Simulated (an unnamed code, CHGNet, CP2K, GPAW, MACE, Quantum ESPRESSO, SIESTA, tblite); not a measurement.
**Random packing of Na45P55 (at. %) (65 atoms) in GPAW**

How near does GPAW come to plane waves for random packing of Na45P55 (at. %) (65 atoms)?

Program: GPAW 26.7.0. Level of theory: the method is named at each step. Results are calculated unless marked as measured.

**1. The starting structure**

The cell holds 65 atoms: 29 Na and 36 P. Cell: a = 11.120 Å, b = 11.120 Å, c = 11.120 Å, α = 90.0°, β = 90.0°, γ = 90.0°. 65 atoms (29 Na, 36 P) packed at random in a cube at 2.15 g/cm³ and pushed apart as soft spheres; a start for melting by ab initio MD, not an equilibrated structure. Then every atom was moved at random, 0.05 Å r.m.s. a Cartesian component.

The yardstick, on the same geometry:

- method: Kohn-Sham DFT, PBE, SSSP efficiency 1.3.0 pseudopotentials, plane waves (Quantum ESPRESSO 7.5); sssp-pbe-1.3.0-efficiency, cutoffs 45/360 Ry, Γ point
- r.m.s. force component: 0.7847 eV/Å
- longest force: 2.947 eV/Å
- pressure: 3.152 GPa
- time: 2.7 min on 4 MPI ranks of Arm Neoverse V1, shared host
- CPU time: 11 min

**2. PBE, grid h 0.18 Å**

Method: Kohn-Sham DFT, PBE, PAW, finite differences on a real-space grid.

Input file run.py:

```python
import numpy as np
from ase.io import read
from gpaw import GPAW, FermiDirac
from ase.parallel import parprint as print

atoms = read("structure.xyz")
atoms.calc = GPAW(
    mode="fd",
    h=0.18,
    xc="PBE",
    kpts={"size": (1, 1, 1), "gamma": True},
    occupations=FermiDirac(0.05),
    maxiter=200,
    symmetry={"point_group": False},
    nbands=263,
    txt="gpaw.txt",
)
energy = atoms.get_potential_energy(force_consistent=True)
forces = atoms.get_forces()
print(f"energy {energy:.6f} eV")
print("forces (eV/A)")
for i, (a, f) in enumerate(zip(atoms, forces)):
    print(f"{i:4d} {a.symbol:2s} {f[0]:10.5f} {f[1]:10.5f} {f[2]:10.5f}")
print(f"Fermi level {atoms.calc.get_fermi_level():.4f} eV")
for k in range(len(atoms.calc.get_ibz_k_points())):
    for s in range(atoms.calc.get_number_of_spins()):
        e = atoms.calc.get_eigenvalues(kpt=k, spin=s)
        n = np.searchsorted(e, atoms.calc.get_fermi_level())
        print(f"k {k} spin {s} levels about the Fermi level:", np.round(e[max(n - 6, 0):n], 4).tolist(), "|", np.round(e[n:n + 6], 4).tolist())
```

Input file structure.xyz:

```xyz
65
Lattice="11.11950 0.00000 0.00000 0.00000 11.11950 0.00000 0.00000 0.00000 11.11950" Properties=species:S:1:pos:R:3 pbc="T T T"
Na 10.77546 8.66354 0.47436
Na 4.80418 0.28655 6.80591
Na 10.49369 0.71209 0.35471
Na 2.33509 11.10126 2.16808
Na 6.15253 8.28036 2.13061
Na 8.01694 3.42447 10.89188
Na 9.86366 3.52210 8.49886
Na 4.56611 3.46317 2.04855
Na 1.15910 9.09842 4.27245
Na 1.43909 1.41785 8.24389
Na 2.20689 0.71587 5.07561
Na 9.02459 1.89209 2.48043
Na 4.08453 9.97786 4.13523
Na 5.32224 3.83589 10.53195
Na 8.00871 0.22795 5.54429
Na 0.44133 2.01986 3.46072
Na 10.70152 0.11108 5.13499
Na 3.57692 10.67550 10.77135
Na 4.05517 7.50911 5.19181
Na 6.59119 8.92518 5.38328
Na 0.30301 6.49034 3.71013
Na 5.84497 5.57721 5.78347
Na 1.46355 9.92838 6.97871
Na 3.42670 8.61583 1.62489
Na 10.04725 10.36871 2.62543
Na 9.41166 7.61441 9.42500
Na 1.45465 9.44946 9.69520
Na 7.80922 0.19593 0.45267
Na 7.12437 3.96110 3.06287
P 5.52750 9.10743 9.99721
P 2.34666 2.68625 10.42620
P 5.12509 0.85298 2.53636
P 5.50237 7.84103 7.36044
P 7.76241 3.27925 5.57042
P 7.38035 6.04089 8.95531
P 10.06493 10.11541 9.52452
P 8.39467 1.25150 8.73659
P 7.85393 8.73448 0.12843
P 10.76078 3.60761 5.85620
P 4.81007 1.18968 9.33382
P 3.39756 2.45819 6.80725
P 8.56524 7.93287 3.82622
P 2.97791 4.50462 9.58156
P 1.99384 2.43473 1.43886
P 8.27502 5.70530 6.56473
P 10.20981 4.23442 3.07365
P 4.93672 5.10819 8.33540
P 3.70391 9.50006 8.43281
P 5.14288 2.07412 5.00544
P 2.91442 4.63416 6.51225
P 8.23054 6.25717 2.47131
P 7.46497 10.28787 3.31784
P 4.07596 5.42865 3.77752
P 1.36014 5.56475 0.64004
P 10.35893 0.13633 7.78621
P 6.60654 2.04710 6.98749
[... 5 atom lines left out ...]
P 10.00344 6.23726 0.87221
P 5.42609 5.73333 1.46911
P 1.72052 6.44420 6.07314
P 2.28028 4.52797 2.62965
```

The run is started by

```console
$ OMP_NUM_THREADS=1 mpirun -np 4 gpaw python run.py > output.txt
```

What it wrote:

```text
energy -203.162227 eV
forces (eV/A)
   0 Na    0.51626   -0.19916    0.68850
   1 Na   -0.03419   -1.72781    0.52027
   2 Na    1.04527    0.62396   -0.68346
   3 Na   -0.21361   -0.01974   -0.13455
   4 Na    0.01571   -0.16574   -0.19603
   5 Na   -0.24990    0.47232   -0.36843
   6 Na   -0.37859   -0.51731    0.10760
   7 Na   -0.01190   -1.57208    0.04378
   8 Na   -0.24562   -0.96265   -0.12956
   9 Na    0.27324    0.62958    0.26738
  10 Na    0.77956    1.09493    0.07197
  11 Na   -0.83419    0.17093    0.58484
  12 Na    0.87066    0.52854    0.08186
  13 Na    0.39415   -0.47713    0.17914
  14 Na    0.11738    0.57377    0.97594
  15 Na    0.23832    0.89323    0.17439
  16 Na   -0.88404    0.24551    0.50615
  17 Na   -0.07753    0.62054    0.99045
  18 Na   -0.85050    0.28025    0.35763
  19 Na    0.94529   -0.14858    0.12571
  20 Na   -0.31082   -0.22828   -0.12763
  21 Na   -0.15822   -0.81797   -0.18609
  22 Na    0.59962   -0.29938   -0.14571
  23 Na   -0.03016   -1.19370   -0.03823
[...]
57 P     0.95740    1.48587    1.45252
  58 P     0.16661    0.33455   -0.34281
  59 P    -0.30585   -1.61815   -0.78513
  60 P     0.18319    1.26808   -1.01252
  61 P    -0.25841   -1.63503    0.59895
  62 P     0.14892    1.11209    1.10781
  63 P    -0.59858   -0.09893    1.14921
  64 P    -1.01106    0.40009   -0.21015
Fermi level 3.5536 eV
k 0 spin 0 levels about the Fermi level: [3.2171, 3.2704, 3.3704, 3.469, 3.4751, 3.5479] | [3.5552, 3.5628, 3.5995, 3.6903, 3.7203, 3.8984]
```

gpaw.txt:

```text
Input parameters:
  mode=FD(),
  h=0.18,
  kpts=MonkhorstPack(size=(1, 1, 1), gamma=True),
  maxiter=200,
  nbands=263,
  occupations=Occupations(name='fermi-dirac', width=0.05, fixmagmom=False),
  symmetry=Symmetry(point_group=False),
  xc=XC(name='PBE')
Diagonalizing LCAO Hamiltonian
Converting LCAO to fd mode
        .--------------------------.
       /|       Na                 |
      / |                          |
     /  | Na P      P           P  |
    /   |       P            Na    |
   /    |       Na     Na          |
  /     P  Pa          P       P   |
 *      |       P  P           P   |
 |      |    P             Na      |
 |      |P            PNaP         |
 |   Na | NP    NaaNa     P        |
 |      |  P  Na  P       PP P  Na |
 |    Na|    Na       P            |
 |      |     PP     Na            |
 |     Na------Na----Na--P-Na------.
 | Na  / P           Na   P      Na
 |    /       Na  P          P   /
 |   /  P     P         Na      /
[... lines left out ...]
  Converge bands: occupied
[... lines left out ...]
  MSR1-Mixer
occupation numbers:
  Fermi-Dirac:
    width: 0.0500  # eV
FastPoissonSolver using
    Stencil: 6*3+1=19 point O(h^6) finite-difference Laplacian
xc functional:
  name: PBE with 2 nearest neighbor stencil
interpolation: tri-quintic # 5. degree polynomial
convergence criteria:
- Maximum [total energy] change in last 3 cyles: 0.0005 eV / valence electron
- Maximum integral of absolute [dens]ity change: 0.0001 electrons / valence electron
- Maximum integral of absolute [eigenst]ate change: 4e-08 eV^2 / valence electron
maximum number of iterations: 200
SCF iterations
|iter     |      energy | eigst |  dens |
|---------|-------------|-------|-------|
|iter:   1| -208.249097 | +0.48 |       |
|iter:   2| -206.263961 | -0.27 | -1.16 |
|iter:   3| -204.401495 | -0.82 | -1.26 |
|iter:   4| -204.476333 | -1.04 | -1.39 |
[...]
|iter:   8| -203.046316 | -2.07 | -1.93 |
|iter:   9| -202.993623 | -2.45 | -2.12 |
|iter:  10| -202.968589c| -2.78 | -2.32 |
|iter:  11| -202.961173c| -3.21 | -2.54 |
|iter:  12| -202.962129c| -3.50 | -2.77 |
[...]
|iter:  18| -202.956719c| -5.95 | -3.93 |
|iter:  19| -202.956840c| -6.24 | -4.00 |
|iter:  20| -202.956852c| -6.43 | -4.14c|
|iter:  21| -202.956803c| -6.78 | -4.21c|
|iter:  22| -202.956826c| -7.30 | -4.60c|
|iter:  23| -202.956811c| -7.80c| -4.73c|
Converged in 23 steps
Energy contributions relative to reference atoms: (reference = -463044.596145)
Energy contributions:
  Kinetic:         305.661757
  Coulomb:        -262.349587
  Zero:             -1.272516
  External:          0.000000
  Xc:             -244.791050
  Entropy:          -0.410830
  Spinorbit:         0.000000
  ----------------------------
  Free energy:    -203.162227
  Extrapolated:   -202.956811
dipole moment: (64.012268, -42.836835, -36.238598)  # |e|*Ang
Fermi level: 3.554
Eigenvalues  # (at kpt = [0.000, 0.000, 0.000])
| band index |      eig [eV] | occ [0-2] |
|------------|---------------|-----------|
|          0 |       -21.897 |     2.000 |
|        ... |               |           |
|        183 |         3.088 |     2.000 |
|        184 |         3.107 |     2.000 |
[...]
|        198 |         3.985 |     0.000 |
|        ... |               |           |
|        262 |         8.972 |     0.000 |
Gap: 0.007 eV
Transition (v -> c):
  (s=0, k=0, n=190, [0.00, 0.00, 0.00]) -> (s=0, k=0, n=191, [0.00, 0.00, 0.00])
No difference between direct/indirect transitions
```

Banners, paths, timers and routine set-up lines are dropped from the logs unmarked, and long logs keep their key lines alone; longer cuts are marked.

Against the reference:

| Property | Result |
| --- | --- |
| r.m.s. force component | 0.7811 eV/Å |
| r.m.s. difference of force components | 13.09 meV/Å |
| longest difference of force vectors | 55.95 meV/Å |
| force difference over r.m.s. force | 1.668 % |
| slope of forces against the reference's | 0.9952 |
| correlation of force components | 0.9999 |

Length of the force difference by element (eV/Å):

| element | atoms | mean | most |
| --- | --- | --- | --- |
| Na | 29 | 0.012 | 0.021 |
| P | 36 | 0.025 | 0.056 |

The surroundings of P33, which bears the longest force, nearest first, numbered as they follow in the input and with coordinates relative to it.

| atom | x | y | z | distance (Å) | Fx | Fy | Fz (eV/Å) |
| --- | --- | --- | --- | --- | --- | --- | --- |
| P33 | 0.00 | 0.00 | 0.00 | 0.00 | -0.92 | 0.20 | 2.77 |
| Na20 | 1.09 | 1.08 | -1.98 | 2.50 | 0.95 | -0.15 | 0.13 |
| Na19 | -1.45 | -0.33 | -2.17 | 2.63 | -0.85 | 0.28 | 0.36 |
| P48 | -1.80 | 1.66 | 1.07 | 2.67 | 2.01 | -1.27 | -0.76 |
| Na22 | 0.34 | -2.26 | -1.58 | 2.78 | -0.16 | -0.82 | -0.19 |
| P30 | 0.03 | 1.27 | 2.64 | 2.93 | 0.80 | -0.04 | 0.03 |
| P47 | -0.57 | -2.73 | 0.97 | 2.96 | -0.25 | 0.75 | -0.91 |
| P35 | 1.88 | -1.80 | 1.59 | 3.05 | -0.88 | -1.25 | -2.22 |
| P45 | 2.77 | -2.14 | -0.80 | 3.59 | 0.76 | -0.62 | 2.07 |
| Na2 | -0.70 | 3.57 | -0.55 | 3.67 | -0.03 | -1.73 | 0.52 |

Atoms are counted from 1 here, from 0 in the log.

Forces lie 1.7 % from the reference's.

Further runs of this program without a result: GPAW PBE, LCAO dzp, h 0.2 Å (cut off at its time limit); GPAW PBE, LCAO szp(dzp), h 0.2 Å (cut off at its time limit); GPAW PBE, LCAO dzp, h 0.15 Å (cut off at its time limit); GPAW PBE, LCAO dzp, h 0.2 Å, other mixer settings (cut off at its time limit).

**3. Summary of results**

```json
{
  "force difference from the reference": "GPAW PBE, grid h 0.18 Å, 1.7 %"
}
```

In words: PBE on plane waves or a grid with other potentials, cutoffs or grids differs from the reference by 1.7 % (GPAW PBE, grid h 0.18 Å) of the r.m.s. force; this holds the reference's own error, so differences of a few per cent don't tell which side is nearer the exact PBE result. The potentials hold different valence shells: 441 electrons in the reference, 383 in GPAW; this bears on differences. The electron count is odd in QE PBE, sssp-1.3.0-efficiency, 45/360 Ry and GPAW PBE, grid h 0.18 Å, and they have no spin polarisation, so the unpaired electron is spread evenly over both spins. The reference's pressure of 3.2 GPa belongs to a cell and atoms that aren't relaxed at this level. The electronic-structure runs sample only Γ, in a cell whose shortest periodic width is 11 Å, which is coarse for a cell with partly filled levels.

[Also dropped from logs without a mark: logging warnings of Python, and SIESTA's first energy breakdown and zero terms.]

[Logs are printed without paths, hosts, clocks, repeated set-up lines and the standing remarks that a program may print on its own settings, such as how far it seeks lower states.]

[Hosts, paths, dates, database ids (printed as entryN), source tags and the programs' standing remarks are cut or masked in the printed files.]
